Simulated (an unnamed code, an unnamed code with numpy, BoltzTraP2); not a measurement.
# Strain and the band edges of CaBi2W (invented, alpha-NaFeO2 type), part 2 of 2

Wanted: volume and shear deformation potentials of CaBi2W (invented, alpha-NaFeO2 type), with elastic constants from the same runs. The cell was relaxed beforehand at this level; its volume lies 14.4 % under that of the starting entry.

unnamed code; DFT PBEsol, scalar-relativistic, plane waves, PAW.

So far. Step 5 (Strained cell: uniform, -0.5 %): The pressure is 1.00 GPa.

### Step 8. Strained cell: along z, +0.5 %

A stretch along z gives the potentials and stresses for that axis.

The cell differs from the one that the last finished run ended in (a 8.050 → 8.090 Å, b 8.050 → 8.090 Å, c 8.053 → 8.090 Å).

input.yaml

```yaml
crystal:
  lattice:
    - [1.9815975859, 1.1440758996, 7.7595679843]
    - [-1.9815975859, 1.1440758996, 7.7595679843]
    - [0.0, -2.2881517993, 7.7595679843]
  atoms:
    - { symbol: Ca, position: [1.0, 0.0, 0.0] }
    - { symbol: W, position: [0.5, 0.5, 0.5] }
    - { symbol: Bi, position: [0.2382909196, 0.2382909196, 0.2382909196] }
    - { symbol: Bi, position: [0.7617090804, 0.7617090804, 0.7617090804] }
kpoints:
  mp_grid: { grid: [9, 9, 9] }
hamiltonian:
  xc: pbesol
scf:
  occupations: { method: gaussian, width: 0.01 }
  n_extra_bands: 7
output:
  forces: true
  stress: true
  eigenvalues: true
  eigenstates:
    kpoints:
      - [-0.124196901, -0.124196901, 0.086690044]
      - [-0.124196901, 0.086690044, -0.124196901]
      - [0.086690044, -0.124196901, -0.124196901]
      - [-0.294896218, 0.5, 0.294896218]
      - [-0.294896218, 0.294896218, 0.5]
      - [0.5, -0.294896218, 0.294896218]
      - [-0.294202644, -0.499932254, 0.294384246]
      - [-0.294202644, 0.294384246, -0.499932254]
      - [-0.499932254, -0.294202644, 0.294384246]
      - [0.294384246, -0.294202644, -0.499932254]
      - [-0.499932254, 0.294384246, -0.294202644]
      - [0.294384246, -0.499932254, -0.294202644]
      - [0.5, 0.5, 0.5]
  write_potential: true
  volumetric_format: npy
relax:
  adjacent_minimum: "off"
  f_tol: 0.002
  max_steps: 30
```

The run is started by

```
$ dft run input.yaml --threads 2 --pin off --max-ram 5120MiB --backend cpu --events-out ev --progress --plain --runs-dir out
```

Numbers of over 12 decimals in the logs are rounded to 6 here.

The log of the run:

```text
[...]
Crystal: 4 atoms, lattice volume = 105.550 Å³
Basis set: ecut = 420 eV, 2083 PW (Γ), FFT grids on a1−a2, a2, −a2+a3, exchange–correlation on 54×120×54 points (8 copies of the dense FFT grid, shifted against one another)
Bands: 34, of which v1, the nominal top of the filled ones, is band 27 counted from 1 (26 counted from 0)
Symmetry: 12 space group operations
[...]
--- Relaxed structure (3 steps of the walk, 2 accepted, 0 SCFs on fresh bases) ---
  F+E_penalty+E_count = -36533.01314041 eV   max|allowed force component| = 4.676e-5 eV/Å
  atoms:
    - { symbol: Ca, position: [1.0, 5.551115123125783e-17, 0.0] }
    - { symbol: W, position: [0.500000, 0.500000, 0.500000] }
    - { symbol: Bi, position: [0.238111, 0.238111, 0.238111] }
    - { symbol: Bi, position: [0.761889, 0.761889, 0.761889] }
[key lines of the parts left out:]
SCF converged after 6 iterations
Free energy (F): -36533.013140 eV
Fermi energy:    12.509806 eV
P = ⅓ Tr σ = -0.3291 GPa (-3.291 kbar)
```

It took 25 s on 2 threads of Arm Neoverse V2, shared host; peak memory 0.55 GiB; 50 s of CPU time.

From the run's Fermi level; bands 1 to 27 are filled. Levels at the listed points:

```tsv
k1	k2	k3	band 25 (eV)	band 26 (eV)	band 27 (eV)	band 28 (eV)	band 29 (eV)	band 30 (eV)
-0.1242	-0.1242	0.0867	-1.13	-1.105	-0.6973	0.0143	0.8951	1.534
-0.1242	0.0867	-0.1242	-1.13	-1.105	-0.6973	0.0143	0.8951	1.534
0.0867	-0.1242	-0.1242	-1.13	-1.105	-0.6973	0.0143	0.8951	1.534
-0.2949	0.5	0.2949	-2.592	-1.598	-0.317	0.021	0.5755	1.333
-0.2949	0.2949	0.5	-2.592	-1.598	-0.317	0.021	0.5755	1.333
0.5	-0.2949	0.2949	-2.592	-1.598	-0.317	0.021	0.5755	1.333
-0.2942	-0.4999	0.2944	-2.597	-1.603	-0.3142	0.021	0.5703	1.331
-0.2942	0.2944	-0.4999	-2.597	-1.603	-0.3142	0.021	0.5703	1.331
-0.4999	-0.2942	0.2944	-2.597	-1.603	-0.3142	0.021	0.5703	1.331
0.2944	-0.2942	-0.4999	-2.597	-1.603	-0.3142	0.021	0.5703	1.331
-0.4999	0.2944	-0.2942	-2.597	-1.603	-0.3142	0.021	0.5703	1.331
0.2944	-0.4999	-0.2942	-2.597	-1.603	-0.3142	0.021	0.5703	1.331
0.5	0.5	0.5	-0.559	-0.559	-0.0202	0.4922	0.4922	1.782
```

### Step 9. Strained cell: along z, -0.5 %

The same strain reversed: the difference of the two runs gives the linear term.

The cell differs from the one that the last finished run ended in (a 8.090 → 8.016 Å, b 8.090 → 8.016 Å, c 8.090 → 8.016 Å, α 28.4 → 28.6°, β 28.4 → 28.6°, γ 28.4 → 28.6°).

input.yaml: that of step 8 with these lines changed.

```diff
@@ -2,5 +2,5 @@
   lattice:
-    - [1.9815975859, 1.1440758996, 7.7595679843]
-    - [-1.9815975859, 1.1440758996, 7.7595679843]
-    - [0.0, -2.2881517993, 7.7595679843]
+    - [1.9815975859, 1.1440758996, 7.6823583526]
+    - [-1.9815975859, 1.1440758996, 7.6823583526]
+    - [0.0, -2.2881517993, 7.6823583526]
   atoms:
```

The log of the run:

```text
[...]
Crystal: 4 atoms, lattice volume = 104.500 Å³
Basis set: ecut = 420 eV, 2059 PW (Γ), FFT grids on a1−a2, a2, −a2+a3, exchange–correlation on 54×108×54 points (8 copies of the dense FFT grid, shifted against one another)
Bands: 34, of which v1, the nominal top of the filled ones, is band 27 counted from 1 (26 counted from 0)
Symmetry: 12 space group operations
[...]
--- Relaxed structure (3 steps of the walk, 2 accepted, 0 SCFs on fresh bases) ---
  F+E_penalty+E_count = -36533.01308966 eV   max|allowed force component| = 6.534e-5 eV/Å
  atoms:
    - { symbol: Ca, position: [1.0, 0.0, 5.551115123125783e-17] }
    - { symbol: W, position: [0.5, 0.5, 0.500000] }
    - { symbol: Bi, position: [0.238442, 0.238442, 0.238442] }
    - { symbol: Bi, position: [0.761558, 0.761558, 0.761558] }
[key lines of the parts left out:]
SCF converged after 6 iterations
Free energy (F): -36533.013090 eV
Fermi energy:    12.680934 eV
P = ⅓ Tr σ = 0.3523 GPa (3.523 kbar)
```

Run time: 23 s. Hardware: 2 threads; peak memory 0.54 GiB; 46 s of CPU time.

From the run's Fermi level; bands 1 to 27 are filled. Levels at the listed points:

```tsv
k1	k2	k3	band 25 (eV)	band 26 (eV)	band 27 (eV)	band 28 (eV)	band 29 (eV)	band 30 (eV)
-0.1242	-0.1242	0.0867	-1.182	-1.122	-0.7107	0.018	0.8478	1.551
-0.1242	0.0867	-0.1242	-1.182	-1.122	-0.7107	0.018	0.8478	1.551
0.0867	-0.1242	-0.1242	-1.182	-1.122	-0.7107	0.018	0.8478	1.551
-0.2949	0.5	0.2949	-2.636	-1.627	-0.3545	0.0129	0.5406	1.361
-0.2949	0.2949	0.5	-2.636	-1.627	-0.3545	0.0129	0.5406	1.361
0.5	-0.2949	0.2949	-2.636	-1.627	-0.3545	0.0129	0.5406	1.361
-0.2942	-0.4999	0.2944	-2.64	-1.633	-0.3517	0.0129	0.5351	1.359
-0.2942	0.2944	-0.4999	-2.64	-1.633	-0.3517	0.0129	0.5351	1.359
-0.4999	-0.2942	0.2944	-2.64	-1.633	-0.3517	0.0129	0.5351	1.359
0.2944	-0.2942	-0.4999	-2.64	-1.633	-0.3517	0.0129	0.5351	1.359
-0.4999	0.2944	-0.2942	-2.64	-1.633	-0.3517	0.0129	0.5351	1.359
0.2944	-0.4999	-0.2942	-2.64	-1.633	-0.3517	0.0129	0.5351	1.359
0.5	0.5	0.5	-0.5976	-0.5976	-0.0275	0.4171	0.4171	1.81
```

### Step 10. Deformation potentials

Levels of different cells share no zero. Differences between bands need none; single edges are taken against a deep semicore band.

This step: DFT PBEsol, scalar-relativistic, plane waves, PAW (unnamed code with numpy post-processing).

This step gave:

```yaml
conduction_volume_potential: -0.508 eV, from the deepest semicore band
valence_volume_potential: 0.934 eV, from the deepest semicore band
longitudinal_constants: 89.8, 89.8, 85.2 GPa, along x, y and z of the run's Cartesian frame, ions relaxed
modulus_for_uniform_scaling_voigt: 63.6 GPa
bulk_modulus: 62 GPa
volume_deformation_potential_of_the_gap: -1.442 eV, dE_gap/dlnV
pressure_coefficient_of_the_gap: 25.3 meV/GPa
```

Central differences at +-0.005; hydro per unit volume strain; mean over a degenerate set; potential at the nuclei: smooth potential under a Gaussian of 0.2 Å, mean over atoms; neither reference gives absolute potentials. Deformation, by row:

```tsv
strain	band	point	kx (Å⁻¹)	ky (Å⁻¹)	kz (Å⁻¹)	dE/d(strain), from the electrostatic potential at the nuclei (eV)	the same from the deepest semicore band (eV)	lowest branch less the mean (eV)	highest branch less the mean (eV)
hydro	conduction	(0.12,0.12,-0.09)	0	-0.386	-0.044	-	-0.508	-	-
hydro	conduction	(0.29,0.5,0.71)	0.325	0.563	-0.407	-	-0.136	-	-
hydro	conduction	(0.29,0.5,0.71)	0.326	0.565	-0.407	-	-0.13	-	-
hydro	valence	T	0	0	-0.407	-	0.934	-	-
xx	conduction	(0.12,0.12,-0.09)	0	-0.386	-0.044	-	1.109	-	-
xx	conduction	(0.12,0.12,-0.09)	-0.334	0.193	-0.044	-	0.341	-	-
xx	conduction	(0.29,0.5,0.71)	0.325	0.563	-0.407	-	0.071	-	-
xx	conduction	(0.29,0.5,0.71)	0.65	0	-0.407	-	1.565	-	-
xx	conduction	(0.29,0.5,0.71)	0.326	0.565	-0.407	-	0.086	-	-
xx	conduction	(0.29,0.5,0.71)	0.652	0	-0.407	-	1.562	-	-
xx	conduction	(0.29,0.5,0.71)	0.326	-0.565	-0.407	-	0.085	-	-
xx	valence	T	0	0	-0.407	-	2.217	-	-
zz	conduction	(0.12,0.12,-0.09)	0	-0.386	-0.044	-	-2.723	-	-
zz	conduction	(0.29,0.5,0.71)	0.325	0.563	-0.407	-	-1.551	-	-
zz	conduction	(0.29,0.5,0.71)	0.326	0.565	-0.407	-	-1.552	-	-
zz	valence	T	0	0	-0.407	-	-1.629	-	-
```

One per cent more volume, by uniform scaling, moves the gap of 0.04 eV by -14 meV.

### Step 11. Summary of results

- conduction volume potential: -0.508 eV, from the deepest semicore band
- valence volume potential: 0.934 eV, from the deepest semicore band
- longitudinal constants: 89.8, 89.8, 85.2 GPa, along x, y and z of the run's Cartesian frame, ions relaxed
- modulus for uniform scaling (Voigt): 63.6 GPa
- bulk modulus: 62 GPa
- volume deformation potential of the gap: -1.442 eV, dE_gap/dlnV
- pressure coefficient of the gap: 25.3 meV/GPa

What this shows: The gap changes by -1.44 eV per unit of uniform volume strain, and by 25 meV per GPa of hydrostatic pressure. Uniform shrinking of the cell opens the gap. Pressure strains the axes unevenly, so the pressure coefficient follows from the strain along each axis and is not the volume potential over the bulk modulus. Differences between bands need no reference. Shifts of a single edge depend on the reference, and the one used here is not absolute. Spin–orbit coupling is left out, which can shift and split bands of the heavier elements. The structure was built on a prototype and is not known to exist; its stability against other structures was not tested. Below cubic symmetry pressure strains the axes unequally, so the pressure coefficient is built from the potentials along the axes and differs from −a/B.

[Launcher and loader lines and one remark on files are left out of these logs.]

[Logs are printed without paths, hosts, clocks, repeated set-up lines and the standing remarks that a program may print on its own settings, such as how far it seeks lower states.]

[Hosts, paths, dates, database ids (printed as entryN), source tags and the programs' standing remarks are cut or masked in the printed files.]
